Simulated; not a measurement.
# Gaps and decay in MgBr2/CdBr2 stacks, part 4 of 4

Wanted: band edges and complex bands along the stacking of MgBr2/CdBr2. The crystals are MgBr2 1T layers and CdBr2 1T layers, on a common net of side 3.83 Å (+0.0 % and -4.2 % against typed lattice constants near PBE's). Layer spacings come from each crystal relaxed along the normal on that net, and the joins take the mean spacing. The stacks are then relaxed. The first steps treat the bulk crystals alone.

PBE+D3(BJ) DFT, plane waves, PAW files (the session's first sound run).

So far. Step 10 (Band edges of the superlattice, atomic layers of each …): For the gap on the k-mesh, step 7 gave 3.36 eV; this run, with MgBr2 (6) / CdBr2 (6) and atomic layers of each crystal 6×6, gives 3.09 eV.

The structure was built from a prototype and need not be the compound's stable phase.

## Step 11: Minibands and complex bands along the stacking, atomic layers of each crystal 6×6

This step: PBE DFT, plane waves, PAW files; complex bands by layer matching along the plane's normal.

The whole cell is now the period, so open channels are minibands and Im kz is the decay through the stack.

The input, input.yaml:

```yaml
crystal:
  lattice:
    - [3.83, 0.0, 0.0]
    - [-1.915, 3.3168772965, 0.0]
    - [0.0, 0.0, 25.5508207242]
  atoms:
    - { symbol: Br, position: [0.3333333333, 0.6666666667, 0.0] }
    - { symbol: Mg, position: [0.0, 0.0, 0.0589950825] }
    - { symbol: Br, position: [0.6666666667, 0.3333333333, 0.117990165] }
    - { symbol: Br, position: [0.3333333333, 0.6666666667, 0.2451470529] }
    - { symbol: Mg, position: [0.0, 0.0, 0.3041421354] }
    - { symbol: Br, position: [0.6666666667, 0.3333333333, 0.3631372178] }
    - { symbol: Br, position: [0.3333333333, 0.6666666667, 0.489166348] }
    - { symbol: Cd, position: [0.0, 0.0, 0.5541421354] }
    - { symbol: Br, position: [0.6666666667, 0.3333333333, 0.6191179228] }
    - { symbol: Br, position: [0.3333333333, 0.6666666667, 0.7440192951] }
    - { symbol: Cd, position: [0.0, 0.0, 0.8089950825] }
    - { symbol: Br, position: [0.6666666667, 0.3333333333, 0.8739708699] }
kpoints:
  mp_grid: { grid: [8, 8, 2] }
scf:
  occupations: { method: fixed }
  max_iter: 120
hamiltonian:
  xc: pbe
output:
  eigenvalues: true
  transmission:
    leads: [[0, 0]]
    kpoints: [[0.0, 0.0], [0.5, 0.0]]
    e_range: [-1.5, 4.59]
    de: 0.09
```

Started as:

```sh
> dft run input.yaml --threads 4 --pin off --max-ram 8192MiB --backend cpu --events-out ev --progress --plain --runs-dir out
```

Numbers of over 12 decimals in the logs are rounded to 6 here.

The log of the run:

```text
[...]
Crystal: 12 atoms, lattice volume = 324.588 Å³
Basis set: ecut = 420 eV, 6325 PW (Γ)
Bands: 70, of which v1, the nominal top of the filled ones, is band 58 counted from 1 (57 counted from 0)
Symmetry: 12 space group operations
[...]
k-points: 20 of 128
[...]
SCF iter   1: F=—  HF=-42635.924889 eV  |F-HF|=—  |Δ(HF+E_count)|=         —  Δρ=5.54e-4  dr2=1.22e-2  ethr=1.77e-3  ⟨swp⟩=5.7  Hψ=4818  notcnv=0  defer=193
[...]
SCF iter   7: F=-42635.922508 eV  HF=-42635.922508 eV  |F-HF|=3.33e-9  |Δ(HF+E_count)|=   8.81e-8  Δρ=4.43e-6  dr2=6.59e-8  ethr=8.62e-11  ⟨swp⟩=18.3  Hψ=8434  notcnv=0
SCF 1 converged in 7 iterations: F = -42635.922508 eV  dr2 = 6.59e-8
[...]
transmission: 46 of 92 steps passed
transmission: 92 of 92 steps passed
SCF converged after 7 iterations
Free energy (F): -42635.922508 eV
[...]
Internal energy: -42635.922508 eV  (E = F + TS)
E sigma→0 (E₀):  -42635.922508 eV
Fermi energy:    3.993072 eV
[...]
--- Band table (eV; the first three rows and the last of 20) ---
  k-point 0: bands = [... 54 lower, 3.9333, 3.9333, 3.9931, 3.9931, 7.0783, 7.7309, 8.4183, 9.0330, ... 8 higher]
  k-point 1: bands = [... 54 lower, 3.9333, 3.9333, 3.9930, 3.9930, 7.1078, 7.6649, 8.5008, 8.9707, ... 8 higher]
  k-point 2: bands = [... 54 lower, 3.5490, 3.6858, 3.8764, 3.9512, 7.6234, 8.0532, 8.9759, 9.4352, ... 8 higher]
  k-point 19: bands = [... 54 lower, 3.1406, 3.2147, 3.4028, 3.4798, 7.9833, 8.2121, 9.7021, 9.9614, ... 8 higher]
--- Transmission ---
  basis      : 109 plane waves across, 46 finite elements along
  points     : 2, as listed
[...]
channels       : 0.000000e0 a spin
[...]
slowest decay  : 0.2545 /Å at (0.0000, 0.0000)
```

Elapsed: 40 s, on 4 threads of Arm Neoverse V2, shared host; peak memory 0.92 GiB.

This step gave:

* decay constant at the filling level, zone centre: 0.2545 Å⁻¹
* decay constant at the filling level, slowest listed point: 0.2545 Å⁻¹

Lower lead, k parallel (0, 0); values up to 0.7053 1/Å, a degenerate pair printed once or twice; energies at which all values exceed this have no row. Table of Im kz of the slowest decaying states by energy, zero at the highest filled level on the SCF mesh:

```csv
energy (eV),decay 1 (Å⁻¹),decay 2 (Å⁻¹)
-1.50,0.0237,-
-1.32,-,-
-1.14,0.624,-
-1.05,0.00892,0.567
-0.87,0.379,-
-0.69,0.0212,0.304
-0.51,0.0171,0.0172
-0.33,0.0751,0.264
-0.24,0.111,0.328
-0.06,0.112,0.154
0.03,0.170,0.363
0.12,0.183,0.476
0.30,0.205,0.588
0.48,0.221,0.660
0.66,0.233,-
0.75,0.238,-
0.93,0.246,-
1.11,0.251,-
1.29,0.254,-
1.47,0.255,-
1.56,0.255,-
1.74,0.252,-
1.92,0.247,-
2.10,0.239,-
2.28,0.228,-
2.37,0.221,-
2.55,0.204,-
2.73,0.180,-
2.91,0.143,-
3.09,-,-
3.27,0.104,-
3.36,0.107,-
3.54,0.0887,-
3.72,-,-
3.90,0.0896,-
4.08,0.100,-
4.17,0.0971,-
4.35,0.0663,0.696
4.53,0.0381,0.662
```

Lower lead, k parallel (0.5, 0); values up to 0.7053 1/Å, a degenerate pair printed once or twice; energies at which all values exceed this have no row. Table of Im kz of the slowest decaying states by energy, zero at the highest filled level on the SCF mesh:

```csv
energy (eV),decay 1 (Å⁻¹),decay 2 (Å⁻¹),decay 3 (Å⁻¹)
-1.50,0.0245,0.110,0.267
-1.32,0.0897,0.105,0.236
-1.14,0.124,0.168,0.196
-1.05,0.0972,0.102,0.182
-0.87,0.115,0.174,-
-0.69,0.130,0.197,0.234
-0.51,0.183,0.231,0.255
-0.33,0.204,0.268,-
-0.24,0.118,0.287,-
-0.06,0.315,0.362,-
0.03,0.327,0.400,-
0.12,0.337,0.430,-
0.30,0.353,0.477,-
0.48,0.365,0.512,-
0.66,0.375,0.540,-
0.75,0.379,0.552,-
0.93,0.385,0.573,-
1.11,0.390,0.591,-
1.29,0.392,0.605,-
1.47,0.393,0.617,-
1.56,0.393,0.622,-
1.74,0.392,0.631,-
1.92,0.389,0.639,-
2.10,0.384,0.645,-
2.28,0.378,0.650,-
2.37,0.374,0.651,-
2.55,0.365,0.654,-
2.73,0.354,0.656,-
2.91,0.340,0.657,-
3.09,0.322,0.657,-
3.27,0.283,0.311,0.655
3.36,0.243,0.316,0.655
3.54,0.131,0.311,0.652
3.72,0.134,0.300,0.649
3.90,0.235,0.279,0.645
4.08,0.263,0.641,-
4.17,0.262,0.638,-
4.35,0.256,0.632,0.691
4.53,0.242,0.626,0.657
```

At the listed wavevectors the last open channel is at -0.42 eV and the next at +3.09 eV on the grid, wider than the gap, since narrow bands can fall between grid energies. At +1.56 eV, the grid energy nearest the filling level (the middle of the gap on the SCF mesh), the slowest state at the listed wavevectors decays with κ = 0.255 Å⁻¹, its amplitude falling by e over 3.9 Å.

Between step 8 and this run (MgBr2 (6) / CdBr2 (6) and atomic layers of each crystal 6×6) the value for the gap on the k-mesh moves from 3.36 eV to 3.09 eV.

## Step 12: Relaxation, stack MgBr2 3 / CdBr2 6, atomic layers of each crystal 3×6

This step: PBE+D3(BJ) DFT, plane waves, PAW files.

System of this step: MgBr2 (3) / CdBr2 (6). The cell holds 9 atoms: 6 Br, 1 Mg and 2 Cd. Cell: a = 3.830 Å, b = 3.830 Å, c = 19.287 Å, α = 90.0°, β = 90.0°, γ = 120.0°. Regions: 0: MgBr2, 3 atoms (2 Br and 1 Mg); 1: CdBr2, 6 atoms (4 Br and 2 Cd). The structure's axis is c.

The stack is relaxed at a fixed cell, since the spacings at the joins were only estimated. The total length stays as laid.

The input, input.yaml:

```yaml
crystal:
  lattice:
    - [3.83, 0.0, 0.0]
    - [-1.915, 3.3168772965, 0.0]
    - [0.0, 0.0, 19.2871123249]
  atoms:
    - { symbol: Br, position: [0.3333333333, 0.6666666667, 0.0] }
    - { symbol: Mg, position: [0.0, 0.0, 0.0781544044] }
    - { symbol: Br, position: [0.6666666667, 0.3333333333, 0.1563088088] }
    - { symbol: Br, position: [0.3333333333, 0.6666666667, 0.3232673278] }
    - { symbol: Cd, position: [0.0, 0.0, 0.4093447388] }
    - { symbol: Br, position: [0.6666666667, 0.3333333333, 0.4954221499] }
    - { symbol: Br, position: [0.3333333333, 0.6666666667, 0.6608866589] }
    - { symbol: Cd, position: [0.0, 0.0, 0.74696407] }
    - { symbol: Br, position: [0.6666666667, 0.3333333333, 0.833041481] }
kpoints:
  mp_grid: { grid: [8, 8, 2] }
scf:
  occupations: { method: fixed }
  max_iter: 120
hamiltonian:
  xc: pbe
  dispersion: d3bj
output:
  eigenvalues: false
  forces: true
relax:
  f_tol: 0.02
  max_steps: 40
```

The log of the run:

```text
[...]
Crystal: 9 atoms, lattice volume = 245.017 Å³
Basis set: ecut = 420 eV, 4793 PW (Γ), exchange–correlation on 54×54×270 points (8 copies of the dense FFT grid, shifted against one another)
Bands: 56, of which v1, the nominal top of the filled ones, is band 46 counted from 1 (45 counted from 0)
Symmetry: 12 space group operations
[...]
k-points: 20 of 128
[...]
- { symbol: Mg, position: [0.0, 0.0, 0.0781544044] }
    - { symbol: Br, position: [0.666667, 0.333333, 0.1563088088] }
    - { symbol: Br, position: [0.333333, 0.666667, 0.3232673278] }
    - { symbol: Cd, position: [0.0, 0.0, 0.4093447388] }
    - { symbol: Br, position: [0.666667, 0.333333, 0.495422] }
    - { symbol: Br, position: [0.333333, 0.666667, 0.6608866589] }
    - { symbol: Cd, position: [0.0, 0.0, 0.746964] }
    - { symbol: Br, position: [0.666667, 0.333333, 0.833041481] }
[...]
[key lines of the parts left out:]
SCF converged after 2 iterations
Free energy (F): -35143.804573 eV
Fermi energy:    4.304016 eV
```

Elapsed: 4.4 s, on 4 threads; peak memory 0.73 GiB.

No atom moved by 0.005 Å in the relaxation.

The largest force component on a free atom ends at 0.0016 eV/Å.

## Step 13: Band edges of the superlattice, atomic layers of each crystal 3×6

This step: PBE DFT, plane waves, PAW files.

Another period, with its own band edges.

Changes to input.yaml since step 12:

```diff
@@ -17,2 +17,3 @@
   mp_grid: { grid: [8, 8, 2] }
+  band_path: { path: [VBM, CBM], npoints: 24 }
 scf:
@@ -22,8 +23,6 @@
   xc: pbe
-  dispersion: d3bj
 output:
-  eigenvalues: false
-  forces: true
-relax:
-  f_tol: 0.02
-  max_steps: 40
+  eigenvalues: true
+  write_potential: true
+  write_density: true
+  volumetric_format: npy
```

The log of the run:

```text
[...]
Crystal: 9 atoms, lattice volume = 245.017 Å³
Basis set: ecut = 420 eV, 4793 PW (Γ)
Bands: 56, of which v1, the nominal top of the filled ones, is band 46 counted from 1 (45 counted from 0)
Symmetry: 12 space group operations
[...]
k-points: 20 of 128
[...]
--- Band table (eV; the first three rows and the last of 20) ---
  k-point 0: bands = [... 42 lower, 4.2429, 4.2429, 4.3041, 4.3041, 7.3401, 8.1241, 9.0468, 9.8358, ... 6 higher]
  k-point 1: bands = [... 42 lower, 4.2446, 4.2446, 4.3030, 4.3030, 7.4754, 7.9266, 9.1611, 9.7736, ... 6 higher]
  k-point 2: bands = [... 42 lower, 3.8237, 3.9937, 4.1886, 4.2606, 7.9088, 8.3986, 9.5376, 10.4407, ... 6 higher]
  k-point 19: bands = [... 42 lower, 3.3856, 3.4919, 3.7192, 3.8097, 8.3013, 8.5142, 10.1529, 10.6792, ... 6 higher]
[key lines of the parts left out:]
SCF converged after 7 iterations
Free energy (F): -35141.276807 eV
Fermi energy:    4.304111 eV
```

Elapsed: 17 s, on 4 threads; peak memory 0.69 GiB.

Levels at VBM (eV): -7.16, -7.16, -7.16, -7.16, -7.06, -7.05, -6.86, -6.86, -6.86, -6.86, -3.90, -3.52, -3.30, -1.53, -1.38, -0.81, -0.81, -0.50, -0.50, -0.48, -0.48, -0.47, -0.41, -0.41, -0.06, -0.06, 0.00, 0.00, 3.04, 3.82, 4.74, 5.53, 5.54, 5.67.

The searched edges give 3.04 eV, as on the mesh.

For the gap on the k-mesh, step 7 gave 3.36 eV; this run, with 9 atoms and atomic layers of each crystal 3×6, gives 3.04 eV.

## Step 14: Minibands and complex bands along the stacking, atomic layers of each crystal 3×6

This step: PBE DFT, plane waves, PAW files; complex bands by layer matching along the plane's normal.

The whole cell is now the period, so open channels are minibands and Im kz is the decay through the stack.

Changes to input.yaml since step 13:

```diff
@@ -17,3 +17,2 @@
   mp_grid: { grid: [8, 8, 2] }
-  band_path: { path: [VBM, CBM], npoints: 24 }
 scf:
@@ -25,4 +24,6 @@
   eigenvalues: true
-  write_potential: true
-  write_density: true
-  volumetric_format: npy
+  transmission:
+    leads: [[0, 0]]
+    kpoints: [[0.0, 0.0], [0.5, 0.0]]
+    e_range: [-1.5, 4.54]
+    de: 0.09
```

The log of the run:

```text
[...]
Crystal: 9 atoms, lattice volume = 245.017 Å³
Basis set: ecut = 420 eV, 4793 PW (Γ)
Bands: 56, of which v1, the nominal top of the filled ones, is band 46 counted from 1 (45 counted from 0)
Symmetry: 12 space group operations
[...]
k-points: 20 of 128
[...]
k-point 2: bands = [... 42 lower, 3.8237, 3.9937, 4.1886, 4.2606, 7.9088, 8.3986, 9.5376, 10.4407, ... 6 higher]
  k-point 19: bands = [... 42 lower, 3.3856, 3.4919, 3.7192, 3.8097, 8.3013, 8.5142, 10.1529, 10.6792, ... 6 higher]
--- Transmission ---
  basis      : 109 plane waves across, 35 finite elements along
  points     : 2, as listed
[...]
channels       : 0.000000e0 a spin
[...]
slowest decay  : 0.2453 /Å at (0.0000, 0.0000)
[key lines of the parts left out:]
SCF converged after 7 iterations
Free energy (F): -35141.276807 eV
Fermi energy:    4.304111 eV
```

Elapsed: 18 s, on 4 threads; peak memory 0.69 GiB; 46 s of CPU time.

Lower lead, k parallel (0, 0); values up to 0.9344 1/Å, a degenerate pair printed once or twice; energies at which all values exceed this have no row. The Im kz of the slowest decaying states by energy, zero at the highest filled level on the SCF mesh:

```csv
energy (eV),decay 1 (Å⁻¹),decay 2 (Å⁻¹),decay 3 (Å⁻¹)
-1.50,0.0163,0.791,-
-1.32,0.725,-,-
-1.05,0.592,-,-
-0.87,0.0231,0.438,-
-0.69,0.342,-,-
-0.42,0.0620,-,-
-0.24,0.127,0.287,-
-0.06,0.163,-,-
0.03,0.177,0.276,-
0.12,0.188,0.410,-
0.39,0.215,0.577,-
0.57,0.227,0.642,-
0.75,0.236,0.691,-
1.02,0.245,0.747,-
1.20,0.247,0.777,-
1.38,0.247,0.801,-
1.65,0.243,0.832,-
1.83,0.238,0.848,-
2.01,0.229,0.862,-
2.28,0.210,0.880,-
2.46,0.192,0.890,-
2.64,0.168,0.898,-
2.91,0.104,0.903,0.908
3.09,0.880,0.914,-
3.27,0.0621,0.857,0.918
3.45,0.0687,0.833,0.922
3.72,0.794,0.926,-
3.90,0.0648,0.767,0.928
4.08,0.102,0.738,0.930
4.35,0.115,0.692,-
4.53,0.104,0.658,-
```

At the listed wavevectors the last open channel is at -0.06 eV and the next at +3.09 eV on the grid. At +1.56 eV, the grid energy nearest the filling level (the middle of the gap on the SCF mesh), the slowest state at the listed wavevectors decays with κ = 0.245 Å⁻¹, its amplitude falling by e over 4.1 Å.

## Step 15: The same cell, other settings: hamiltonian.xc = "revpbe"

This step: PBE DFT, plane waves, PAW files; complex bands by layer matching along the plane's normal; changed: hamiltonian.xc = "revpbe".

This run repeats an earlier one, its twin (the minibands run), with one setting changed (hamiltonian.xc; files written aside). It is meant to test how much rests on the functional.

Changes to input.yaml since step 14:

```diff
@@ -21,3 +21,3 @@
 hamiltonian:
-  xc: pbe
+  xc: revpbe
 output:
```

The log of the run:

```text
[...]
Crystal: 9 atoms, lattice volume = 245.017 Å³
Basis set: ecut = 420 eV, 4793 PW (Γ)
Bands: 56, of which v1, the nominal top of the filled ones, is band 46 counted from 1 (45 counted from 0)
Symmetry: 12 space group operations
[...]
k-points: 20 of 128
[...]
SCF iter   1: F=—  HF=-35181.757918 eV  |F-HF|=—  |Δ(HF+E_count)|=         —  Δρ=2.19e-3  dr2=1.68e-2  ethr=1.77e-3  ⟨swp⟩=5.5  Hψ=3920  notcnv=0  defer=153
[...]
SCF iter   7: F=-35181.757260 eV  HF=-35181.757260 eV  |F-HF|=4.63e-8  |Δ(HF+E_count)|=   4.57e-7  Δρ=5.61e-6  dr2=6.51e-8  ethr=1.09e-10  ⟨swp⟩=18.0  Hψ=5656  notcnv=0
SCF 1 converged in 7 iterations: F = -35181.757260 eV  dr2 = 6.51e-8
[...]
transmission: 35 of 70 steps passed
transmission: 70 of 70 steps passed
SCF converged after 7 iterations
Free energy (F): -35181.757260 eV
[...]
Internal energy: -35181.757260 eV  (E = F + TS)
E sigma→0 (E₀):  -35181.757260 eV
Fermi energy:    4.380906 eV
[...]
--- Band table (eV; the first three rows and the last of 20) ---
  k-point 0: bands = [... 42 lower, 4.3207, 4.3207, 4.3809, 4.3809, 7.5655, 8.3087, 9.2968, 10.0584, ... 6 higher]
  k-point 1: bands = [... 42 lower, 4.3223, 4.3223, 4.3798, 4.3798, 7.6867, 8.1355, 9.3929, 10.0054, ... 6 higher]
  k-point 2: bands = [... 42 lower, 3.9111, 4.0746, 4.2673, 4.3380, 8.1062, 8.5695, 9.7755, 10.6567, ... 6 higher]
  k-point 19: bands = [... 42 lower, 3.4776, 3.5837, 3.8030, 3.8924, 8.4616, 8.6671, 10.3656, 10.8707, ... 6 higher]
--- Transmission ---
  basis      : 109 plane waves across, 35 finite elements along
  points     : 2, as listed
[...]
channels       : 0.000000e0 a spin
[...]
slowest decay  : 0.2572 /Å at (0.0000, 0.0000)
```

The job ended after 18 s (4 threads; peak memory 0.69 GiB).

Numbers from this step:

```yaml
free_energy: -35181.7573 eV
fermi_energy: 4.381 eV
gap_on_the_k_mesh: 3.185 eV
decay_constant_at_the_filling_level_zone_centre: 0.2572 Å⁻¹
decay_constant_at_the_filling_level_slowest_listed_point: 0.2572 Å⁻¹
```

Lower lead, k parallel (0, 0); values up to 0.9344 1/Å, a degenerate pair printed once or twice; energies at which all values exceed this have no row. Im kz of the slowest decaying states against energy, zero at the highest filled level on the SCF mesh:

```csv
energy (eV),decay 1 (Å⁻¹),decay 2 (Å⁻¹),decay 3 (Å⁻¹)
-1.50,0.794,-,-
-1.32,0.729,-,-
-1.14,0.647,-,-
-1.05,0.596,-,-
-0.87,0.0199,0.443,-
-0.69,0.0153,0.346,-
-0.51,-,-,-
-0.33,0.103,0.236,-
-0.24,0.130,0.288,-
-0.06,0.167,-,-
0.03,0.181,0.277,-
0.12,0.193,0.411,-
0.30,0.213,0.537,-
0.48,0.228,0.614,-
0.66,0.239,0.671,-
0.75,0.244,0.694,-
0.93,0.251,0.733,-
1.11,0.256,0.765,-
1.29,0.258,0.792,-
1.47,0.258,0.815,-
1.56,0.257,0.825,-
1.74,0.254,0.843,-
1.92,0.249,0.858,-
2.10,0.240,0.871,-
2.28,0.229,0.883,-
2.37,0.222,0.888,-
2.55,0.206,0.897,-
2.73,0.183,0.904,-
2.91,0.151,0.910,0.923
3.09,0.0957,0.901,0.915
3.27,0.878,0.920,-
3.36,0.0536,0.866,0.921
3.54,0.0754,0.842,0.924
3.72,0.0403,0.817,0.926
3.90,0.791,0.928,-
4.08,0.0905,0.763,0.929
4.17,0.107,0.749,0.930
4.35,0.124,0.719,0.932
4.53,0.126,0.687,-
```

Lower lead, k parallel (0.5, 0); values up to 0.9344 1/Å, a degenerate pair printed once or twice; energies at which all values exceed this have no row. The Im kz of the slowest decaying states by energy, zero at the highest filled level on the SCF mesh:

```csv
energy (eV),decay 1 (Å⁻¹),decay 2 (Å⁻¹),decay 3 (Å⁻¹),decay 4 (Å⁻¹)
-1.5000,0.139,0.280,-,-
-1.2300,0.128,0.167,0.238,-
-0.9600,0.170,0.173,-,-
-0.7800,0.179,0.214,-,-
-0.5100,0.121,0.226,0.236,-
-0.2400,0.0412,0.253,0.298,-
0.0300,0.305,0.333,0.360,-
0.2100,0.328,0.349,0.423,-
0.4800,0.353,0.367,0.486,-
0.7500,0.371,0.378,0.531,-
1.0200,0.383,0.384,0.563,-
1.2900,0.387,0.390,0.588,-
1.4700,0.386,0.392,0.602,-
1.7400,0.382,0.393,0.617,-
2.0100,0.374,0.391,0.629,-
2.2800,0.362,0.385,0.638,-
2.4600,0.351,0.379,0.642,-
2.7300,0.330,0.367,0.646,-
3.0000,0.300,0.352,0.648,-
3.2700,0.254,0.330,0.647,0.928
3.5400,0.144,0.298,0.645,0.886
3.7200,0.120,0.259,0.642,0.857
3.9900,0.238,0.637,0.814,-
4.2600,0.255,0.629,0.768,-
4.5300,0.252,0.621,0.720,-
```

The least decay constant is 0.257 Å⁻¹ against 0.245 Å⁻¹ in the twin: a change of +5 %.

## Step 16: Outcome

| Quantity | Value |
| --- | --- |
| gap, 9+3 layers | 3.36 eV |
| gap, 6+6 layers | 3.09 eV |
| gap, 3+6 layers | 3.04 eV |
| least decay at +1.65 eV, listed points, 9+3 layers | 0.269 Å⁻¹ |
| least decay at +1.56 eV, listed points, 6+6 layers | 0.255 Å⁻¹ |
| least decay at +1.56 eV, listed points, 3+6 layers | 0.245 Å⁻¹ |

What this shows: The gap is smallest for 3+6 layers and largest for 9+3, a spread of 0.32 eV (3.04 to 3.36 eV). Both layers differ between these two. Thickening the first crystal alone, from 3 to 6 planes, takes the gap from 3.04 to 3.09 eV. A semilocal functional narrows gaps.

[Logs are printed without paths, hosts, clocks, repeated set-up lines and the standing remarks that a program may print on its own settings, such as how far it seeks lower states.]

[Hosts, paths, dates, database ids (printed as entryN), source tags and the programs' standing remarks are cut or masked in the printed files.]
